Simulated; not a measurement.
# λ, α²F and ρ(T) of Ta2Fe in the C11b ordering, part 3 of 5

Question: is the lattice of Ta2Fe in the C11b ordering stable, and if so, what are its coupling constant and resistivity?

DFT PBE, scalar-relativistic, plane waves, PAW.

So far. Step 4 (Relaxing tightly for phonons): The largest force is now 7.1e-4 eV/Å and the largest stress component 0.0059 GPa, small enough for phonons. Step 5 (Phonons by linear response: q 2×2×2, k 6×6×6): Among the solved wavevectors the lowest mode, translations apart, is 68.4 cm⁻¹, so these are real on this k mesh. The relaxed cell has a = 3.107, c = 9.827 Å (conventional setting).

The structure was built from a prototype and need not be the compound's stable phase.

**6. Resistivity: q 2×2×2, k 6×6×6, scattering 8×8×8**

A first run on coarse meshes.

File input.yaml:

```yaml
crystal:
  lattice:
    - [3.106517682, 0.0, 1.6299e-06]
    - [0.0, 3.106517682, 1.6299e-06]
    - [1.5532562631, 1.5532562631, 4.9136024573]
  atoms:
    - { symbol: Fe, position: [0.0, 0.0, 0.0], spin: 1.32 }
    - { symbol: Ta, position: [0.6552951393, 0.6552951393, 0.6894097214], spin: -0.15 }
    - { symbol: Ta, position: [0.3447048607, 0.3447048607, 0.3105902786], spin: -0.15 }
kpoints:
  mp_grid: { grid: [6, 6, 6] }
hamiltonian:
  xc: pbe
scf:
  occupations: { method: gaussian, width: 0.15 }
output:
  eigenvalues: true
  populations: true
magnetization:
  spin_polarized: true
phonons:
  method: dfpt
  qmesh: [2, 2, 2]
  temperatures: { t_max: 1000, t_step: 50 }
  qpath:
    path:
      - [[0.0, 0.0, 0.0], [0.5, 0.5, 0.5], [0.5, 0.5, 0.75], [0.5, 0.0, 0.5], [0.0, 0.0, 0.0], [0.0, 0.0, 0.5], [0.45003592, 0.0, 0.72501796]]
      - [[0.54996408, 0.0, 0.27498204], [0.0, 0.0, 0.0]]
      - [[0.5, 0.5, 0.5], [0.54996408, 0.45003592, 0.5]]
      - [[0.45003592, 0.45003592, 0.95003592], [0.0, 0.0, 0.5]]
    npoints: 10
  electrical_resistivity:
    mesh: [8, 8, 8]
    temperatures: [20.0, 50.0, 77.0, 100.0, 150.0, 200.0, 300.0, 400.0, 600.0, 800.0]
  electron_occupations: "off"
```

Run with:

```bash
$ dft run input.yaml --threads 4 --pin off --max-ram 8192MiB --backend cpu --events-out ev --progress --plain --runs-dir out
```

Numbers of over 12 decimals in the logs are rounded to 6 here.

The log of the run:

```text
[...]
Crystal: 3 atoms, lattice volume = 47.418 Å³
Basis set: ecut = 420 eV, 925 PW (Γ), exchange–correlation on 72×72×72 points (8 copies of the dense FFT grid, shifted against one another)
Bands: 27, of which v1, the nominal top of the filled ones, is band 21 counted from 1 (20 counted from 0)
Symmetry: 16 space group operations
[...]
k-points: 30 of 216
[...]
Starting moments: Σ|m| = 1.62 μB on 3 of 3 sites
[...]
SCF 1 converged in 12 iterations: F = -24345.353115 eV  dr2 = 5.67e-8
[...]
SCF iter   8: F=-24345.353115 eV  HF=-24345.353115 eV  |F-HF|=7.28e-12  |Δ(HF+E_count)|=  7.28e-12  Δρ=1.65e-8 (↑1.55e-8 ↓1.65e-8)  dr2=3.31e-13  dr2_m=1.02e-14  M=0.723 μB ∫|m|=1.721 μB  ethr=1.00e-12  ⟨swp⟩=3.7  Hψ=5742  notcnv=0
SCF 2 converged in 8 iterations: F = -24345.353115 eV  dr2 = 3.31e-13
[...]
SCF iter   8: F=-24345.353115 eV  HF=-24345.353115 eV  |F-HF|=7.28e-12  |Δ(HF+E_count)|=  7.28e-12  Δρ=6.14e-8 (↑5.35e-8 ↓6.14e-8)  dr2=5.52e-12  dr2_m=1.51e-14  M=0.723 μB ∫|m|=1.721 μB  ethr=1.00e-12  ⟨swp⟩=1.0  Hψ=3480  notcnv=0
SCF 3 converged in 8 iterations: F = -24345.353115 eV  dr2 = 5.52e-12
[...]
SCF iter   8: F=-24345.353115 eV  HF=-24345.353115 eV  |F-HF|=0.00e0  |Δ(HF+E_count)|=  7.28e-12  Δρ=1.65e-8 (↑1.51e-8 ↓1.65e-8)  dr2=2.76e-13  dr2_m=1.02e-14  M=0.723 μB ∫|m|=1.721 μB  ethr=1.00e-12  ⟨swp⟩=1.4  Hψ=3526  notcnv=0
SCF 4 converged in 8 iterations: F = -24345.353115 eV  dr2 = 2.76e-13
[...]
SCF converged after 8 iterations
Magnetization: 0.7234 μB (21.3617 up, 20.6383 down)
Absolute magnetization: 1.7214 μB (∫|ρ↑−ρ↓|, with the PAW one-centre terms)
[...]
Per-site moments (μB) at R_I (Å): [(1.215301, 1.103332), (-0.133860, 1.103332), (-0.133860, 1.103332)]
Free energy (F): -24345.353115 eV
[...]
Internal energy: -24345.334481 eV  (E = F + TS)
E sigma→0 (E₀):  -24345.343798 eV
Entropy (-TS):   -0.018635 eV (-6.212 meV/atom)
Fermi energy:    19.157852 eV
[...]
--- Band table (eV; the first three rows and the last of 60) ---
  k-point 0 ↑: bands = [... 17 lower, 17.5382, 17.5382, 17.6012, 19.9785, 20.1724, 20.5669, 20.5669, 21.4087, ... 2 higher]
  k-point 1 ↑: bands = [... 17 lower, 17.5345, 17.5345, 17.6185, 19.6987, 19.9920, 19.9943, 19.9943, 22.0403, ... 2 higher]
  k-point 2 ↑: bands = [... 17 lower, 17.5283, 17.5283, 17.6539, 19.3833, 19.4567, 19.4567, 19.5120, 21.8659, ... 2 higher]
  k-point 29 ↓: bands = [... 17 lower, 17.1771, 17.2755, 18.8016, 19.7267, 19.7768, 20.0684, 21.6099, 23.7132, ... 2 higher]
[...]
ASR residual: 8.683e-6 → 0.000e0 eV/Å²; symmetrization residual: 5.926e-8 eV/Å²
  ASR residual per site (eV/Å²): 8.68e-6 4.92e-6 4.92e-6
  Γ frequencies (cm⁻¹): 0.00 0.00 0.00 145.25 145.25 152.68 152.68 187.70 204.77
--- Phonons (arbitrary-q DFPT): 4 irreducible q on the 2×2×2 mesh ---
[...]
interpolated dispersion: 94 rows × 9 modes
[...]
--- Electrical resistivity: potentials and phonons of a 2×2×2 supercell ---
  scattering by harmonic phonons alone, with no dipole-dipole term; scattering by other electrons, impurities, surfaces and spin disorder is left out, and so is spin–orbit coupling
  the resistivity is that of a variational response, whose dependence on the energy is improved iteratively
  at the Fermi level of each mesh (of a tensor a third of its trace):
           mesh   spin    states/(eV spin)  plasma energy (eV)         λ      λ_tr    ħω_log (meV)
          8×8×8     up              1.1392              3.2234    0.4099    0.4184          17.035
          8×8×8   down              0.6158              3.1973    0.2837    0.2800          16.934
          4×4×4     up              0.9383              2.6173    0.3494    0.3468          17.553
          4×4×4   down              0.4779              2.2709    0.2333    0.2179          17.806
  resistivity on the deck's mesh, µΩ·cm:
     T (K)       trace/3  mesh converged            xx            yy            zz    lowest order   relaxation time
     20.00     2.1667e-2              no     1.8716e-2     1.8716e-2     2.7570e-2       4.2592e-2         2.5837e-2
     50.00     8.0727e-1              no     7.2217e-1     7.2217e-1     9.7749e-1        1.1535e0         8.4222e-1
     77.00      2.5627e0              no      2.3015e0      2.3015e0      3.0850e0        3.1829e0          2.6407e0
    100.00      4.3782e0              no      3.9357e0      3.9357e0      5.2633e0        5.1036e0          4.4938e0
    150.00      8.3213e0              no      7.4784e0      7.4784e0      1.0007e1        9.2107e0          8.5154e0
    200.00      1.2017e1              no      1.0793e1      1.0793e1      1.4463e1        1.3104e1          1.2287e1
    300.00      1.8856e1              no      1.6924e1      1.6924e1      2.2720e1        2.0481e1          1.9279e1
    400.00      2.5356e1              no      2.2765e1      2.2765e1      3.0536e1        2.7589e1          2.5931e1
    600.00      3.7787e1              no      3.3961e1      3.3961e1      4.5438e1        4.1456e1          3.8688e1
    800.00      4.9740e1              no      4.4752e1      4.4752e1      5.9716e1        5.5287e1          5.0982e1
  mean free path at 20 K (of a tensor a third of its trace): 9489 nm by what each carries, 6001 by the Fermi surface alone
  Hall coefficient in a weak field at 20 K (a third of the trace): 1.168e-10 m³/C (how far it moves between the two finest meshes is not known); by each state's relaxation time: 9.280e-11 m³/C; by a constant relaxation time: 3.077e-11 m³/C
[...]
the resistivity times a path that all electrons share, by the Fermi surface of the deck's mesh alone (a third of the trace): 1.276e-15 Ω·m²
  not converged in the mesh (λ; λ_tr; the resistivity at 20 K by 56.21 %; the resistivity at 50 K by 69.44 %; the resistivity at 77 K by 88.42 %; the resistivity at 100 K by 95.56 %; the resistivity at 150 K by 101.17 %; the resistivity at 200 K by 108.95 %; the resistivity at 300 K by 115.99 %; the resistivity at 400 K by 118.70 %; the resistivity at 600 K by 125.76 %; the resistivity at 800 K by 121.82 %): between  [...]
  vibrations of 8 cells: unjudged by the run; compare a larger repeat
  the changes of the potential over all sites missed a rigid shift's by 0.00 % (the site terms' by 0.02 %)
  between the force constants' wavevectors the phonons are obtained by Fourier interpolation alone: phonons.electron_occupations is off
--- Löwdin populations: 3 sites ---
  site symbol       q [e]    m [muB]
     0     Fe     15.8316     1.2363
     1     Ta     12.8770    -0.2268
     2     Ta     12.8770    -0.2268
  spilling = 0.009867 (of n_electrons = 42.000000)
```

Run time: 2.9 min. Hardware: 4 threads of Arm Neoverse V2, shared host; peak memory 1.1 GiB; 11 min of CPU time.

This step gave:

```yaml
resistivity_at_300_k: 18.86 μΩ cm, mean of the axes
resistivity_times_mean_free_path: 12.01, 12.01, 14.26 × 10⁻¹⁶ Ω m² (xx, yy, zz)
coupling_constant_lambda_spin_up: 0.4099
coupling_constant_lambda_spin_down: 0.2837
log_mean_phonon_energy_omega_log_spin_up: 17.03 meV
log_mean_phonon_energy_omega_log_spin_down: 16.93 meV
density_of_states_at_the_fermi_level_spin_up: 1.139 states/eV a spin and cell
density_of_states_at_the_fermi_level_spin_down: 0.6158 states/eV a spin and cell
transport_coupling_constant_lambda_tr_spin_up: 0.4198, 0.4198, 0.4155 (xx, yy, zz)
transport_coupling_constant_lambda_tr_spin_down: 0.2765, 0.2765, 0.287 (xx, yy, zz)
drude_plasma_energy_spin_up: 3.216, 3.216, 3.239 eV (xx, yy, zz)
drude_plasma_energy_spin_down: 3.432, 3.432, 2.667 eV (xx, yy, zz)
```

One curve a spin channel. Table of Eliashberg function α²F by phonon energy:

| phonon energy (meV) | α²F up | α²F tr up | α²F down | α²F tr down |
| --- | --- | --- | --- | --- |
| 1 | 0 | 0 | 0 | 0 |
| 2 | 1.3e-4 | 1.3e-4 | 1.3e-4 | 1.0e-4 |
| 3 | 8.0e-4 | 6.3e-4 | 6.3e-4 | 3.7e-4 |
| 4 | 0.00313 | 0.00242 | 0.00212 | 0.00141 |
| 5 | 0.00575 | 0.00457 | 0.00373 | 0.00273 |
| 6 | 0.0101 | 0.00833 | 0.00590 | 0.00508 |
| 7 | 0.0166 | 0.0140 | 0.00912 | 0.00896 |
| 8 | 0.0254 | 0.0221 | 0.0144 | 0.0153 |
| 9 | 0.0372 | 0.0341 | 0.0230 | 0.0251 |
| 10 | 0.0501 | 0.0486 | 0.0334 | 0.0367 |
| 11 | 0.0686 | 0.0706 | 0.0481 | 0.0542 |
| 12 | 0.111 | 0.127 | 0.0863 | 0.0991 |
| 13 | 0.183 | 0.161 | 0.110 | 0.114 |
| 14 | 0.160 | 0.177 | 0.117 | 0.131 |
| 15 | 0.187 | 0.206 | 0.157 | 0.166 |
| 16 | 0.170 | 0.188 | 0.139 | 0.136 |
| 17 | 0.152 | 0.166 | 0.132 | 0.127 |
| 18 | 0.120 | 0.120 | 0.0915 | 0.0862 |
| 19 | 0.0899 | 0.0702 | 0.0508 | 0.0427 |
| 20 | 0.812 | 0.671 | 0.459 | 0.411 |
| 21 | 0.229 | 0.265 | 0.243 | 0.219 |
| 22 | 0.142 | 0.140 | 0.105 | 0.0921 |
| 23 | 0.431 | 0.483 | 0.244 | 0.245 |
| 24 | 0.593 | 0.670 | 0.336 | 0.368 |
| 25 | 0.297 | 0.305 | 0.147 | 0.145 |
| 26 | 0.0612 | 0.0600 | 0.0559 | 0.0503 |
| 27 | 0.0291 | 0.0250 | 0.0476 | 0.0434 |
| 28 | 0.0160 | 0.0131 | 0.0349 | 0.0331 |
| 29 | 7.7e-4 | 7.7e-4 | 0.00198 | 0.00196 |

By its own test the run is not converged in the mesh. λ = 0.366 and 18.9 μΩ cm at 300 K. The run's own test puts 116 % between its two finest meshes on the component of the resistivity at 300 K that moves most, so it is not converged. By the run's own test λ of one spin channel moves by 18 % between its two finest scattering meshes.

(Continued in part 4 of 5.)

[Logs are printed without paths, hosts, clocks, repeated set-up lines and the standing remarks that a program may print on its own settings, such as how far it seeks lower states.]

[Hosts, paths, dates, database ids (printed as entryN), source tags and the programs' standing remarks are cut or masked in the printed files.]
